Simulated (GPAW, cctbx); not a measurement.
## Na2CoHgI6: deformation density and structure factors from DFT

Question: by how much does bonding change the X-ray structure factors of Na2CoHgI6, and what does a routine refinement make of it?

The start was made by putting kin elements into a known structure type; the compound need not exist, or be stable, in this form. All numbers below are calculated.

## Step 1: Relax the structure

The density hangs on the geometry, so cell and atoms are relaxed first, with the symmetry held. The cutoff is set higher than for the density because stress converges slowly with plane waves.

Settings: GPAW 26.7.0, PBE, 570 eV, 2×2×2 k-points, Fermi–Dirac width 0.05 eV, spin-polarised, BFGS to 0.03 eV/Å.

```text
cell
1.0
     0.000000000    5.699500000    5.699500000
     5.699500000    0.000000000    5.699500000
     5.699500000    5.699500000    0.000000000
Hg I Co Na
1 6 1 2
Direct
0.500000000 0.500000000 0.500000000
0.786100000 0.213900000 0.213900000
0.786100000 0.213900000 0.786100000
0.213900000 0.786100000 0.213900000
0.786100000 0.786100000 0.213900000
0.213900000 0.786100000 0.786100000
0.213900000 0.213900000 0.786100000
0.000000000 0.000000000 0.000000000
0.750000000 0.750000000 0.750000000
0.250000000 0.250000000 0.250000000
```

```console
$ OMP_NUM_THREADS=1 mpirun -n 4 gpaw python run.py > gpaw.log
```

```text
BFGS:    0      -23.520594        2.349164
BFGS:    1      -23.976390        1.882688
BFGS:    2      -24.868067        0.326330
BFGS:    3      -24.901042        0.077971
...
BFGS:    6      -24.903019        0.042424
BFGS:    7      -24.903480        0.031718
BFGS:    8      -24.903155        0.026297
cell  8.0944 8.0944 8.0944  60.00 60.00 60.00
volume 375.001 A^3, largest force 0.026 eV/A, largest stress 0.06 GPa
```

After 8 steps the volume has changed by +1.3 % and the energy by -1.383 eV; the largest stress left is 0.06 GPa. It took 4.1 min on 4 cores of Arm Neoverse V2 (shared host), peak memory 1.6 GiB.

Relaxed structure: Fm-3m (no. 225), a = 11.4472 Å, b = 11.4472 Å, c = 11.4472 Å, α = 90.00°, β = 90.00°, γ = 90.00°.

```
atom  mult.       x    y    z
 Hg1      4     1/2    0    0
  I1     24  0.2321    0    0
 Co1      4       0    0    0
 Na1      8     1/4  1/4  3/4
```

## Step 2: Density and charge transfer

X-rays see the whole electron density, so the PAW density is rebuilt with its core regions. Subtracting spherical free atoms from the same code cancels the cores and leaves the deformation density Δρ, the part due to bonding.

Settings: PBE, 450 eV, 3×3×3 k-points, Fermi–Dirac width 0.05 eV, spin-polarised; primitive cell of 10 atoms.

```console
$ OMP_NUM_THREADS=1 mpirun -n 4 gpaw python run.py > gpaw.log
```

```text
|iter:   1|       0s |  -27.167904 | -0.23 |       |  +2.0026|
|iter:   2|       2s |  -24.983540 | -1.30 | -1.07 |  +1.9058|
|iter:   3|       4s |  -24.635023 | -2.00 | -1.20 |  +1.7587|
...
|iter:  13|      24s |  -24.626518c| -5.94 | -3.55 |  +0.3962|
|iter:  14|      26s |  -24.626520c| -6.63 | -4.10c|  +0.3980|
|iter:  15|      28s |  -24.626522c| -7.46c| -4.53c|  +0.3974|
```

```text
grid (80, 80, 80)  electrons 447.000  moved by bonding 1.875 e
deformation density beyond 0.5 A of the nuclei: max 0.638, min -0.779 e/A^3
atom        x       y       z   Voronoi charge  moment
Hg1    0.5000  0.5000  0.5000      0.262      -0.01
I 2    0.7679  0.2321  0.2321     -0.147      -0.00
I 3    0.7679  0.2321  0.7679     -0.147      -0.00
I 4    0.2321  0.7679  0.2321     -0.147      -0.00
I 5    0.7679  0.7679  0.2321     -0.147      -0.00
I 6    0.2321  0.7679  0.7679     -0.147      -0.00
I 7    0.2321  0.2321  0.7679     -0.147      -0.00
Co8    0.0000  0.0000  0.0000     -0.165       0.41
Na9    0.7500  0.7500  0.7500      0.391      -0.00
Na10   0.2500  0.2500  0.2500      0.391      -0.00
mean inner potential of superposed free atoms 11.759 V
total magnetic moment 0.397 muB
```

Deformation density in a plane through the shortest contact of the I atom at the origin, in 0.01 e/Å³ (clipped at ±99); x from -1.6 to 4.3 Å, y from 2.4 down to -2.4 Å:

```text
  1   0   0   0   0   0   0   1   2   1   .   .  -1   1   1   1
  0   0   0   0   0   0   0   0   0  -2  -4  -4  -4  -1   0   0
  0   0   1   1   1   0   0   0   0   0   1   1   1   0   0   0
  0   0   1   2   2   1   0   0   0   1   2   3   2   1   0   0
  0   0   0   2   3   0  -1   0   0   0  -1 -12   0   0   1   0
  0  -1  -3  -1   .  -1  -4   2   1   0  26   .  22  -1   2   1
  1  -1  -4   .   .   .  -5   3   2 -19   .   .   . -11   3   1
  1  -1  -3  -1   .  -1  -4   2   1   0  29   .  20   0   2   1
  0   0   0   2   3   0  -1   0   0   0  -2 -12   0   0   1   0
  0   0   1   2   2   1   0   0   0   1   2   3   2   1   0   0
  0   0   1   1   1   0   0   0   0   0   1   1   1   0   0   0
  0   0   0   0   0   0   0   0   0  -2  -4  -4  -4  -1   0   0
  1   0   0   0   0   0   0   1   2   1   .   .  -1   1   1   1
```

Atoms in or within 0.15 Å of the plane: I (0.0, 0.0), Co (2.7, 0.0) Å. Dots mark points within about 0.45 Å of a nucleus; large values next to them are atomic features.

Co gains most (-0.17 e) and Na loses most (+0.39 e), which isn't the order of electronegativity: valence and coordination count too, and Voronoi cells cut space at the midplane whatever the atoms' sizes. Such charges fall far short of formal ones, since overlapping free atoms already put density on their neighbours. Along the shortest contact from the I atom at the map's origin, I–Co at 2.66 Å, Δρ is +0.04 e/Å³ at the midpoint: little piles up between the atoms. At the midpoints of other shortest contacts it is +0.01 (Hg–I, 3.07 Å) e/Å³. Point values carry grid noise of about 0.01 e/Å³. The cell's moment is 0.40 μB; the largest inside an atomic sphere is 0.41 μB. The run needed 15 iterations, 37 s.

## Step 3: From the density to structure factors

The Fourier components of Δρ, added to those of the free atoms, give the static X-ray structure factors; the Mott–Bethe relation turns them into the Fourier components V of the potential that fast electrons feel.

```text
static structure factors of the conventional cell: F in electrons, V (Mott-Bethe) in volts
   h  k  l      d  |F| table  |F| free   |F| DFT   change   |V| free  |V| DFT  change %
   1  1  1  6.6090    71.958    71.755    70.608   -1.147     0.304    0.151    -50.4
   0  2  0  5.7236   738.258   738.347   740.027    1.679     3.634    3.465     -4.6
   0  2  2  4.0472   106.638   106.503   104.470   -2.032     0.340    0.442     29.9
   1  3  1  3.4515   237.350   237.325   236.214   -1.112     0.721    0.761      5.6
   2  2  2  3.3045   759.530   760.182   760.279    0.097     4.667    4.664     -0.1
   0  4  0  2.8618  1459.287  1459.550  1460.055    0.504     7.167    7.155     -0.2
   1  3  3  2.6262   378.325   378.696   378.056   -0.641     1.392    1.406      1.0
   0  4  2  2.5597   607.395   607.509   608.163    0.653     2.504    2.491     -0.5
   2  4  2  2.3366    67.286    66.283    67.982    1.699     0.083    0.054    -34.3
   3  3  3  2.2030   505.325   505.869   505.600   -0.270     1.877    1.881      0.2
   1  5  1  2.2030    63.353    63.207    63.448    0.241     0.675    0.672     -0.5
   0  4  4  2.0236  1281.321  1280.913  1280.547   -0.366     5.293    5.297      0.1
   1  5  3  1.9349    79.477    79.670    79.615   -0.055     0.009    0.008        -
   2  4  4  1.9079   524.245   524.016   524.012   -0.003     1.852    1.852      0.0
```

The largest X-ray change is -2.03 e on 022, 1.9 % of |F|. For electrons V goes as (Z − F)/g², so a change of F counts against Z − F, which is small at low angle and wherever the atoms' terms cancel: |V| of 111 moves by -50.4 % (0.30 to 0.15 V) against -1.6 % in |F|. These compare absolute values; so weak a component may also change sign. The tabulated Hartree–Fock atoms differ from the free DFT atoms by up to 1.00 e, so the choice of reference atom matters too.

## Step 4: Refining ordinary atoms against data with bonding

Routine crystallography fits spherical atoms. To see the bias, intensities are simulated from tabulated atoms plus the DFT change ΔF, so that bonding alone can misfit (12626 reflections of the full sphere, merged to the counts below, to 0.5 Å, 1 % proportional noise plus counting noise, assumed isotropic U as listed, Δρ smeared by the mean U) and refined with cctbx over different ranges.

```
                    range  data      R1  GooF  U Hg1 (true 0.004)  U I1 (true 0.0047)  U Co1 (true 0.0061)  U Na1 (true 0.008)  largest shift (Å)  Δρ max, min (e/Å³)
                 all data   372  0.0025  1.06              0.0040              0.0047               0.0061              0.0079             0.0000         0.56, -0.60
 low resolution, d > 0.84    96  0.0020  1.15              0.0040              0.0047               0.0061              0.0078             0.0001         0.15, -0.11
     high order, d < 0.75   244  0.0028  1.00              0.0040              0.0047               0.0062              0.0080             0.0000         0.36, -0.53
occupancies free, d > 0.7   154  0.0022  1.19              0.0040              0.0047               0.0062              0.0082             0.0001         0.28, -0.32
```

With all data GooF is 1.06, so at this noise the bonding hardly shows; the top residual peak lies 0.57 Å from Co and 2.38 Å from I. No U is off by more than 3 s.u. at low resolution. With Hg1 held at 1 and the scale free, the other occupancies refine to I1 1.000(0.001), Co1 1.003(0.003) and Na1 1.006(0.005), within three s.u. of full.

## Step 5: Answer

Bonding moves 1.88 e in the primitive cell of Na2CoHgI6 and changes the structure factors of the conventional cell in the table above by at most 2.03 e (022, 1.9 %), and among reflections above 2 % of the strongest by up to 2.6 % (242). The shortest bond, I–Co, has Δρ = +0.04 e/Å³ at its midpoint. With all data GooF is 1.06, so at this noise the bonding hardly shows. Limits: static density, frozen cores, no spin–orbit coupling; a ferromagnetic start is the only order tried, and the real ground state may be antiferromagnetic or insulating.

[Outputs are excerpts: Python notices, other lines and further rows are left out; steps that failed or that the build refused (PBEsol, TPSS) are not shown.]

[Logs are printed without paths, hosts, clocks, repeated set-up lines and the standing remarks that a program may print on its own settings, such as how far it seeks lower states.]
